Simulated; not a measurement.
# Calculated records

1T-NiSe2 bilayer (AA) in a perpendicular field. The cell holds 6 atoms: 4 Se and 2 Ni. Its edges and angles: a = 3.515 Å, b = 3.515 Å, c = 25.499 Å, α = 90.0°, β = 90.0°, γ = 120.0°. Regions: layer 1: 1T-NiSe2, 3 atoms (2 Se and 1 Ni); layer 2: 1T-NiSe2, 3 atoms (2 Se and 1 Ni). Vacuum lies along c. The calculation used plane-wave DFT, r2SCAN-D4, built-in PAW (and 10 further levels or steps), with cutoff 500 eV, 18×18×1 k-mesh, smearing width 0.05 eV, 2 layers, stack 1T-NiSe2 bilayer (AA), PAW set soft 2 in one of its runs. The gap without field is none. The work function, upper face is 5.14 eV and the equivalent conductor thickness, atoms held is 9.80 Å. The equivalent conductor thickness, atoms relaxed is 9.80 Å, the equivalent conductor thickness, LDA is 9.91 Å and the equivalent conductor thickness, PBE is 9.90 Å. The equivalent conductor thickness, r2SCAN is 9.80 Å and the equivalent conductor thickness, HSE06 is 9.78 Å. It took 19 runs, 20 min in all on 4 threads of Arm Neoverse V1, shared host (the runs of this entry). The induced dipole equals that of a perfect conductor 9.80 Å thick, while the outer atoms lie 7.50 Å apart. Across the functionals the thickness runs from 9.78 to 9.91 Å; those runs use a coarser k-mesh, so they are to be compared with each other. This run has no spin polarisation, although Ni can carry a moment. The program's warnings: xc potential rough in thin density. There is no gap over 0.03 eV, with or without the field. The main runs have no spin polarisation; a magnetic state could lie lower and would change these results. Spin-orbit coupling is left out.

```xyz
6
Lattice="3.5148 0.0000 0.0000 -1.7574 3.0439 0.0000 0.0000 0.0000 25.4989" Properties=species:S:1:pos:R:3
Se    1.7574    1.0146    9.0000
Ni    0.0000    0.0000   10.2537
Se    0.0000    2.0293   11.4725
Se    1.7574    1.0146   14.0264
Ni    0.0000    0.0000   15.2452
Se    0.0000    2.0293   16.4989
```

[Logs are printed without paths, hosts, clocks, repeated set-up lines and the standing remarks that a program may print on its own settings, such as how far it seeks lower states.]

[Hosts, paths, dates, database ids (printed as entryN), source tags and the programs' standing remarks are cut or masked in the printed files.]

[Maps of the electrostatic potential energy from the program leave out the sawtooth potential of an applied field or a dipole correction, so their vacuum need not be flat; planar profiles and work functions include it.]
